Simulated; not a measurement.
# Screened interactions in CrBr2 (1T sheet)

How strongly is the local Coulomb interaction screened in CrBr2 (1T sheet)?

Main program and level: unnamed code; non-magnetic LDA, then constrained RPA, plane waves, PAW.

### Step 1. Starting point

The cell holds 3 atoms: 1 Cr and 2 Br. Cell: a = 3.356 Å, b = 3.356 Å, c = 30.018 Å, α = 90.0°, β = 90.0°, γ = 120.0°. Vacuum lies along c.

The structure was relaxed with LDA. The structure was generated from a model, not taken from a measurement. At the settings of the band run the largest force is still 0.05 eV/Å. The runs that relaxed it are not among those shown. The program's search for lower electronic states was switched off, so nothing shows that the state found is the lowest. The default PAW set here is soft_2. Its files were made with PBE. The Coulomb interaction is cut off across the vacuum.

### Step 2. LDA bands and orbital weights

This step: DFT, LDA, plane waves, PAW.

Contents of input.yaml:

```yaml
crystal:
  lattice:
    - [0.0, 2.372879, 2.372879]
    - [2.372879, -2.372879, 0.0]
    - [17.33064614, 17.33064614, -17.33064614]
  atoms:
    - { symbol: Cr, position: [0.0, 0.0, 0.3182933598] }
    - { symbol: Br, position: [0.3333333333, 0.6666666667, 0.3683270118] }
    - { symbol: Br, position: [0.6666666667, 0.3333333333, 0.2682597077] }
  periodic: [true, true, false]
kpoints:
  mp_grid: { grid: [12, 12, 1] }
  band_path:
    path:
      - [0.0, 0.0, 0.0]
      - [0.5, 0.0, 0.0]
      - [0.33333333, 0.33333333, 0.0]
      - [0.0, 0.0, 0.0]
    npoints: 10
hamiltonian:
  xc: lda
scf:
  occupations: { method: gaussian, width: 0.08 }
  n_extra_bands: 19
  max_iter: 150
  lower_state_search: "off"
output:
  eigenvalues: true
  forces: true
  stress: true
  fatbands: true
  write_density: true
  write_potential: true
  elf: true
  volumetric_format: npy
```

The run is started by

```console
$ dft run input.yaml --threads 4 --pin off --max-ram 14745MiB --backend cpu --events-out ev --progress --plain --runs-dir out
```

Numbers of over 12 decimals in the logs are rounded to 6 here.

The log of the run:

```text
scf.n_extra_bands = 19 over 14 filled bands (N_el = 28.0): the run solves 33 bands
Engine: dft, aarch64-unknown-linux-gnu
Pseudopotentials: kind: paw
Pseudopotential: Cr, paw, valence charge 14, recommended cutoff 420 eV (normal), Cr.paw
Pseudopotential: Br, paw, valence charge 7, recommended cutoff 420 eV (normal), Br.paw
Functional definition: SPW92
  exchange = slater_x
  correlation = pw_c
Crystal: 3 atoms, lattice volume = 292.743 Å³
Basis set: ecut = 420 eV, 5801 PW (Γ)
Bands: 33, of which v1, the nominal top of the filled ones, is band 14 counted from 1 (13 counted from 0)
Symmetry: 12 space group operations
Space group: P-3m1 (ITA 164), of the structure as read, at distance tolerance 6.6e-5 Å
k-points: 19 of 144
Non-local potential: Cr, projectors of the file, l = 0: 3, l = 1: 2, l = 2: 3, l = 3: 1
Non-local potential: Br, projectors of the file, l = 0: 2, l = 1: 2, l = 2: 2
PAW form: soft (Blöchl's): semilocal exchange-correlation on the pseudo side does not see the compensation charge
PAW frozen core: Cr, regenerated for the run's functional, and the local potential with it (the file was generated under x = pbe(κ = 0.804, μ = 0.219515), c = pbe(β = 0.066725))
PAW frozen core: Br, regenerated for the run's functional, and the local potential with it (the file was generated under x = pbe(κ = 0.804, μ = 0.219515), c = pbe(β = 0.066725))
PAW one-centre angular grid: Cr, 590 points (default); XC on 64 Gauss nodes
PAW one-centre angular grid: Br, 110 points (default); XC on 64 Gauss nodes
Initial density: superposition of atomic densities (neutral atoms: chi_scale 0, normalization atom), corrected by the library's trained network
Initial wavefunctions: pseudopotential atomic-orbital guess
Functional: x = slater, c = lda
SCF iter   1: F=—  HF=-8711.149757 eV  |F-HF|=—  |Δ(HF+E_count)|=         —  Δρ=3.23e-3  dr2=2.51e-2  ethr=1.77e-3  ⟨swp⟩=11.9  Hψ=5279  notcnv=0  defer=139
preconditioner: auto → LDOS  [metal: Δε(μ)=0.030 eV  Ē_g=13.572 eV  σ=0.080 eV  W_gap=0.21  n_scr=16 (ndim 8)  ℏωp=9.7 eV  f_vac=0.765  D(μ)=6.17/eV (n_scr^D=18)  β→1.0]
SCF iter   2: F=—  HF=-8711.156703 eV  |F-HF|=—  |Δ(HF+E_count)|=   6.95e-3  Δρ=4.53e-3  dr2=2.76e-2  ethr=8.97e-5  ⟨swp⟩=3.5  Hψ=1385  notcnv=0  defer=246
SCF iter   3: F=—  HF=-8711.149156 eV  |F-HF|=—  |Δ(HF+E_count)|=   7.55e-3  Δρ=2.24e-3  dr2=5.93e-3  ethr=8.97e-5  ⟨swp⟩=2.1  Hψ=691  notcnv=0  defer=246
SCF iter   4: F=—  HF=-8711.147095 eV  |F-HF|=—  |Δ(HF+E_count)|=   2.06e-3  Δρ=3.43e-4  dr2=2.49e-4  ethr=2.12e-5  ⟨swp⟩=2.2  Hψ=548  notcnv=0  defer=246
SCF iter   5: F=—  HF=-8711.147056 eV  |F-HF|=—  |Δ(HF+E_count)|=   3.95e-5  Δρ=5.15e-5  dr2=4.27e-6  ethr=8.88e-7  ⟨swp⟩=3.3  Hψ=802  notcnv=0  defer=246
SCF iter   6: F=—  HF=-8711.147055 eV  |F-HF|=—  |Δ(HF+E_count)|=   4.49e-7  Δρ=1.07e-5  dr2=4.30e-7  ethr=1.52e-8  ⟨swp⟩=4.2  Hψ=1095  notcnv=0  defer=245
SCF iter   7: F=-8711.147056 eV  HF=-8711.147056 eV  |F-HF|=3.38e-8  |Δ(HF+E_count)|=   5.31e-7  Δρ=3.97e-6  dr2=4.71e-8  ethr=3.57e-10  ⟨swp⟩=30.8  Hψ=8057  notcnv=0
SCF 1 converged in 7 iterations: F = -8711.147056 eV  dr2 = 4.71e-8
  greatest PAW one-centre occupation: 1.000 electrons in one spin orbital (limit 2), on the Cr atom at site 0 (counted from 0), in its partial waves of l = 0
NSCF: frozen V_eff on 31 k-points
WARN: The output density's exchange-correlation potential varies sharply where the density is thin. Do not read a vacuum level from v_tot or v_xc, or from such a field of the output density. On a cell that repeats whose density bears no net charge and no dipole along the vacuum's axis use v_es (v_loc + v_h of the components); under efield.dipole_correction with no amplitude use v_es + v_field, which holds any externa [...]
SCF converged after 7 iterations
Free energy (F): -8711.147056 eV
Harris-Foulkes:  -8711.147056 eV  (|F-HF|=3.38e-8)
Internal energy: -8711.129194 eV  (E = F + TS)
E sigma→0 (E₀):  -8711.138125 eV
Entropy (-TS):   -0.017862 eV (-5.954 meV/atom)
Fermi energy:    -4.127237 eV
--- Per-component energies (eV) ---
  E_band       = -649.265541
  E_kinetic    = 615.719014
  E_local      = -46916.595081  (includes V_loc(G=0)·N_el)
  E_nonlocal   = 230.472390
  E_hartree    = 23038.246864
  E_xc         = -661.505577
  E_vxc        = -388.096703  (∫ρ·V_xc dr)
  E_paw        = -5464.491464  (= ΣΔE_a)
  E_vpaw       = -267.235765  (= ΣTr[D̂ρ^β])
  E_aug_tail   = 0.000375  (compensation charges beyond the density's cutoff)
  E_ewald      = 20446.246137
  E_core_change = 0.778147  (= ΣΔE_core)
  E_smearing   = -0.017862  (= −TS)
  E_closure    = 0.000000  (closes the sum)
  Σ components = -8711.147056   (vs F -8711.147056, Δ=0.00e0)
--- Forces (eV/Å), atoms counted from 1 ---
  atom   1  Cr    -0.00000000     0.00000000     0.00000000
  atom   2  Br     0.03078437     0.03078437    -0.03078437
  atom   3  Br    -0.03078437    -0.03078437     0.03078437
  max |Σ_I F_I| component: 3.47e-18 eV/Å
--- 2D stress c σ (N/m, compression-positive) ---
       -0.115936       0.057968      -0.057968
        0.057968      -0.115936      -0.057968
       -0.057968      -0.057968      -0.115936
  P = ½ c Tr σ = -0.1739 N/m
--- Band table (eV; the first three rows and the last of 19) ---
  k-point 0: bands = [... 10 lower, -6.5490, -6.5490, -4.9232, -4.9232, -4.8930, -2.8621, -2.8621, -1.1886 (-1.1887°), ... 15 higher]
  k-point 1: bands = [... 10 lower, -7.1514, -6.7551, -4.9494, -4.7507, -4.7064, -3.1278, -2.9093, -0.9465 (-0.9467°), ... 15 higher]
  k-point 2: bands = [... 10 lower, -8.0177, -7.1654, -5.0733, -4.4465, -4.4295, -3.4629, -2.9878, -0.4262 (-0.4266°), ... 15 higher]
  k-point 18: bands = [... 10 lower, -9.0482, -9.0482, -4.3314, -4.1810, -4.1810, -3.0726, -3.0726, 1.0167, ... 15 higher]
  ° read free of the cell's end (the report's vacuum.weakly_bound_levels)
```

Wall time 8.3 s (4 threads of Arm Neoverse V1, shared host); peak memory 0.64 GiB; 30 s of CPU time.

The column dr2 measures how far the density is from self-consistency, as an energy; F and HF (Harris–Foulkes) agree once it is small.

Electronic bands along the path, in eV, zero at the Fermi level:

| point | band 11 | band 12 | band 13 | band 14 | band 15 | band 16 | band 17 | band 18 |
| --- | --- | --- | --- | --- | --- | --- | --- | --- |
| Γ | -2.42 | -2.42 | -0.80 | -0.80 | -0.77 | 1.27 | 1.27 | 2.94 |
| halfway | -4.05 | -3.42 | -1.14 | -0.10 | -0.08 | 0.72 | 1.13 | 4.27 |
| M | -4.62 | -3.88 | -1.53 | 0.09 | 0.33 | 1.29 | 1.64 | 3.98 |
| halfway | -4.87 | -4.84 | -0.87 | 0.08 | 0.20 | 0.89 | 1.51 | 4.68 |
| K | -4.92 | -4.92 | -0.20 | -0.05 | -0.05 | 1.05 | 1.05 | 5.14 |
| halfway | -4.31 | -3.92 | -0.72 | -0.46 | 0.16 | 0.67 | 1.08 | 4.71 |
| Γ | -2.42 | -2.42 | -0.80 | -0.80 | -0.77 | 1.27 | 1.27 | 2.94 |

Of the projections kept (Cr 3d, Br 4p), the largest for each band there; the rest of the weight can lie on other orbitals:

| point | band 11 | band 12 | band 13 | band 14 | band 15 | band 16 | band 17 | band 18 |
| --- | --- | --- | --- | --- | --- | --- | --- | --- |
| Γ | Br 4p 0.99 | Br 4p 0.99 | Cr 3d 0.99 | Cr 3d 0.99 | Cr 3d 0.83 | Cr 3d 0.58 | Cr 3d 0.58 | Br 4p 0.05 |
| M | Br 4p 0.67 | Br 4p 0.98 | Cr 3d 0.89 | Cr 3d 1.00 | Cr 3d 0.90 | Cr 3d 0.66 | Cr 3d 0.63 | Br 4p 0.09 |
| K | Br 4p 0.79 | Br 4p 0.79 | Cr 3d 0.93 | Cr 3d 0.86 | Cr 3d 0.86 | Cr 3d 0.69 | Cr 3d 0.69 | Br 4p 0.10 |
| Γ | Br 4p 0.99 | Br 4p 0.99 | Cr 3d 0.99 | Cr 3d 0.99 | Cr 3d 0.83 | Cr 3d 0.58 | Cr 3d 0.58 | Br 4p 0.05 |

Valence density in the ca plane at fractional y = 0.000, with atoms of Cr within 0.2 Å of it. It is the smooth field of the valence electrons, not physical close to the nuclei.

Ten steps, logarithmic in the rise over the least value, from '0' (0 e/Å³) to '9' (19 e/Å³), each cell a mean:
```
00000000000000000000114898421000000000000000
00000000000000000001112565211100000000000000
00000000000000000011222222222110000000000000
00000000000000000112222111222211000000000000
00000000000000000112322111223211000000000000
00000000000000000012222111222210000000000000
00000000000000000011122343221110000000000000
00000000000000000000113686311000000000000000
00000000000000000000125898521000000000000000
```
Columns run along c (16.0 Å, from fractional 0.03 to 0.56 of the cell), rows up along a (3.4 Å). Atoms in or near the plane, at fractional coordinates: Cr at (0.32, 0.00).

Electrostatic potential energy in the ca plane at fractional y = 0.000, with atoms of Cr within 0.2 Å of it. With pseudopotentials it is smooth inside the atoms' cores, unlike the true potential.

Values in eV, 5 rows by 16 columns, each cell a mean:
```
  0   0   0   0   0   0  -1  -4 -30 -25  -3  -1   0   0   0   0
  0   0   0   0   0   0  -3  -7  -9  -8  -6  -2   0   0   0   0
  0   0   0   0   0   0  -4 -10  -4  -5 -10  -2   0   0   0   0
  0   0   0   0   0   0  -2  -5 -15 -13  -5  -1   0   0   0   0
  0   0   0   0   0   0  -1  -4 -32 -28  -3  -1   0   0   0   0
```
Columns run along c (16.0 Å, from fractional 0.03 to 0.56 of the cell; values clipped at the 3rd and 97th percentile), rows up along a (3.4 Å). Atoms in or near the plane, at fractional coordinates: Cr at (0.32, 0.00).

### Step 3. Constrained RPA: Cr t2g, bands v2 to c1, 6×6×1 mesh, medium accuracy

Constrained RPA screens the interaction with every transition except those inside the target bands, which a later many-body model would treat itself.

This step: constrained RPA on LDA, plane waves, PAW.

input.yaml, the sections that differ from step 2:

```yaml
kpoints:
  mp_grid: { grid: [12, 12, 1] }
output:
  crpa:
    kmesh: [6, 6, 1]
    target_bands: [v2, c1]
    projections: [{ species: Cr, l: d, shell: 3, orbitals: [dxz, dyz, dxy] }]
  local_orbitals:
    kmesh: [12, 12, 1]
    orbitals: [{ species: Cr, l: d, shell: 3, orbitals: [dxz, dyz, dxy] }]
    window: { bands: [v2, c1] }
    seedname: lo
# crystal, hamiltonian, scf: as in step 2
```

The log of the run:

```text
[...]
Crystal: 3 atoms, lattice volume = 292.743 Å³
Basis set: ecut = 420 eV, 5801 PW (Γ)
Bands: 33, of which v1, the nominal top of the filled ones, is band 14 counted from 1 (13 counted from 0)
Symmetry: 12 space group operations
[...]
k-points: 19 of 144
[...]
SCF iter   1: F=—  HF=-8711.149752 eV  |F-HF|=—  |Δ(HF+E_count)|=         —  Δρ=3.23e-3  dr2=2.51e-2  ethr=1.77e-3  ⟨swp⟩=11.9  Hψ=5279  notcnv=0  defer=139
[...]
SCF iter   7: F=-8711.147056 eV  HF=-8711.147056 eV  |F-HF|=3.33e-8  |Δ(HF+E_count)|=   5.30e-7  Δρ=3.92e-6  dr2=4.75e-8  ethr=3.57e-10  ⟨swp⟩=19.3  Hψ=5419  notcnv=0
SCF 1 converged in 7 iterations: F = -8711.147056 eV  dr2 = 4.75e-8
[...]
NSCF: frozen V_eff on 22 k-points
[...]
cRPA screening: q 1/36
cRPA screening: q 2/36
cRPA screening: q 8/36 (q-point 3)
cRPA screening: q 14/36 (q-point 4)
cRPA screening: q 17/36 (q-point 8)
cRPA screening: q 23/36 (q-point 9)
cRPA screening: q 35/36 (q-point 15)
SCF converged after 7 iterations
Free energy (F): -8711.147056 eV
[...]
Internal energy: -8711.129194 eV  (E = F + TS)
E sigma→0 (E₀):  -8711.138125 eV
Entropy (-TS):   -0.017862 eV (-5.954 meV/atom)
Fermi energy:    -4.127237 eV
[...]
--- Band table (eV; the first three rows and the last of 19) ---
  k-point 0: bands = [... 10 lower, -6.5490, -6.5490, -4.9232, -4.9232, -4.8930, -2.8621, -2.8621, -1.1886, ... 15 higher]
  k-point 1: bands = [... 10 lower, -7.1514, -6.7551, -4.9494, -4.7507, -4.7064, -3.1278, -2.9093, -0.9465, ... 15 higher]
  k-point 2: bands = [... 10 lower, -8.0177, -7.1654, -5.0733, -4.4465, -4.4295, -3.4629, -2.9878, -0.4262, ... 15 higher]
  k-point 18: bands = [... 10 lower, -9.0482, -9.0482, -4.3314, -4.1810, -4.1810, -3.0726, -3.0726, 1.0167, ... 15 higher]
  the weakly bound empty levels are not read free of the cell's end (no_gap_told)
--- cRPA (band scheme, projected local orbitals): target bands 13..15 (1-based), 3 Wannier function(s), 6×6×1 mesh, 30 bands' worth read of 35 solved, ecut_chi 136.0 eV, v(q+G=0) probe_charge, pair densities all_electron ---
  χ-basis size per q: N_G = 1035..1083
  window electrons = 4.0000, filled by tetrahedron_uncorrected; constrained ε̄⁻¹(q = 0, 0) head = 0.545380; min gauge Gram eig = 0.7734
  Kanamori averages over each shell's own Wannier functions (sites counted from 0, functions from 1):
    Site 0, 3D, 3 of 5 d orbitals (Wannier functions 1, 2, 3; wannier90's mr 2, 3, 5):
      screened: U = 3.0472 eV, U' = 2.2197 eV, J = 0.3907 eV
      screened, to within: U = 3.0e-3 eV, U' = 3.0e-3 eV, J = 5.2e-4 eV
      bare: V = 16.1124 eV, V' = 14.9601 eV, J = 0.5610 eV
  Hermiticity witness max|P − P†| over intra, direct and exchange elements: 3.55e-15 eV (screened), 2.58e-17 eV (bare)
  Reality witness max|Im| over intra, direct and exchange elements: 1.10e-16 eV (screened), 2.87e-17 eV (bare)
```

Elapsed: 1.7 min, on 4 threads; peak memory 1.7 GiB.

This step gave:

- U: 3.047 eV
- U prime (inter-orbital): 2.220 eV
- J: 0.3907 eV
- bare V: 16.11 eV
- bare J: 0.5610 eV
- stated bound on U: 0.003000 eV
- U over bare V: 0.1891
- electrons in the window: 4
- head of the constrained inverse dielectric matrix: 0.5454
- least eigenvalue of the projection's overlap: 0.7734
- target functions: 3
- bands in the sums: 30
- r.m.s. miss of the model bands: 0.001500 eV
- width of the target bands: 1.861 eV
- weight of the projected orbitals in the window: 0.8927

On the Cr t2g shell, screening brings the on-site interaction from 16.1 eV down to U = 3.05 eV.

Kanamori averages over each shell's functions. Crpa shells, by row:

| site | element | shell | orbitals | U (eV) | U' (eV) | J (eV) | bare V (eV) | bare V' (eV) | bare J (eV) | bound on U (eV) |
| --- | --- | --- | --- | --- | --- | --- | --- | --- | --- | --- |
| 1 | Cr | 3D | 3 | 3.047 | 2.22 | 0.3907 | 16.11 | 14.96 | 0.561 | 0.003 |

Density-density elements U_iijj, eV. U matrix, by row:

| orbital | Cr1 dxz | Cr1 dyz | Cr1 dxy |
| --- | --- | --- | --- |
| Cr1 dxz | 3.047 | 2.22 | 2.22 |
| Cr1 dyz | 2.22 | 3.047 | 2.22 |
| Cr1 dxy | 2.22 | 2.22 | 3.047 |

Exchange elements U_ijji, eV. J matrix, by row:

| orbital | Cr1 dxz | Cr1 dyz | Cr1 dxy |
| --- | --- | --- | --- |
| Cr1 dxz | - | 0.391 | 0.391 |
| Cr1 dyz | 0.391 | - | 0.391 |
| Cr1 dxy | 0.391 | 0.391 | - |

Projected local orbitals of the target window. Electronic bands along the path, in eV, zero at the Fermi level; # counts the bands kept:

| point | #1 | #2 | #3 |
| --- | --- | --- | --- |
| Γ | -0.80 | -0.80 | -0.77 |
| halfway | -1.14 | -0.10 | -0.08 |
| M | -1.53 | 0.09 | 0.33 |
| halfway | -0.87 | 0.08 | 0.20 |
| K | -0.20 | -0.05 | -0.05 |
| halfway | -0.72 | -0.46 | 0.16 |
| Γ | -0.80 | -0.80 | -0.77 |

The same for Kohn-Sham, solved directly:

| point | #1 | #2 | #3 |
| --- | --- | --- | --- |
| Γ | -0.80 | -0.80 | -0.77 |
| M | -1.53 | 0.09 | 0.33 |
| K | -0.20 | -0.05 | -0.05 |
| Γ | -0.80 | -0.80 | -0.77 |

The first set of electronic bands as a text plot (rows in eV):

```
    0.3 |                 ********
    0.2 |               **        **         *******
    0.1 |             **            *      **       **
    0.1 |           ********************
    0.0 |           **                ***             ***
   -0.1 |         **                     **
   -0.2 |                                ****            **
   -0.2 |       **                      *    **
   -0.3 |     **                           **  ***
   -0.4 |     **                      **     **   **       **
   -0.5 |   **                                      *******
   -0.6 |   **                       *         ***
   -0.6 |                                         **       *****
   -0.7 | **                        *               **       ***
   -0.8 |***                                          ***********
   -0.9 |   **                     *
   -0.9 |     **
   -1.0 |       **                *
   -1.1 |
   -1.2 |         **            **
   -1.3 |           **
   -1.3 |                      *
   -1.4 |             **
   -1.5 |               *******
         Γ                   M           K                      Γ
```

Onsite levels, by row:

| orbital | level less Fermi level (eV) |
| --- | --- |
| Cr1 dxz | -0.339 |
| Cr1 dyz | -0.339 |
| Cr1 dxy | -0.339 |

Largest distinct elements between sites. Hoppings, by row:

| from | to | cell | distance (Å) | t (eV) |
| --- | --- | --- | --- | --- |
| Cr1 dxz | Cr1 dxz | -1 -1 0 | 3.356 | -0.3219 |
| Cr1 dxy | Cr1 dxy | 1 0 0 | 3.356 | 0.0836 |
| Cr1 dxz | Cr1 dxz | 2 2 0 | 6.712 | -0.0534 |
| Cr1 dyz | Cr1 dxz | 0 1 0 | 3.356 | 0.0335 |
| Cr1 dxy | Cr1 dyz | -1 1 0 | 5.812 | 0.0164 |
| Cr1 dxy | Cr1 dxy | 0 3 0 | 10.07 | -0.0161 |
| Cr1 dxz | Cr1 dxy | 0 1 0 | 3.356 | 0.0141 |
| Cr1 dyz | Cr1 dyz | 2 1 0 | 5.812 | 0.0112 |
| Cr1 dxz | Cr1 dyz | -2 1 0 | 8.879 | 0.0103 |
| Cr1 dxy | Cr1 dxy | 0 4 0 | 13.42 | -0.0083 |
| Cr1 dyz | Cr1 dxz | 0 -2 0 | 6.712 | -0.0053 |
| Cr1 dyz | Cr1 dxy | 1 -2 0 | 8.879 | 0.0046 |

(Continued in part 2 of 3.)

[Paths, hosts, dates, memory and timing lines, banners, echoed tables and standing remarks are left out of the program output.]

[Logs are printed without paths, hosts, clocks, repeated set-up lines and the standing remarks that a program may print on its own settings, such as how far it seeks lower states.]

[Runs of the session that timed out or met a known fault of the program may be left out.]

[Hosts, paths, dates, database ids (printed as entryN), source tags and the programs' standing remarks are cut or masked in the printed files.]
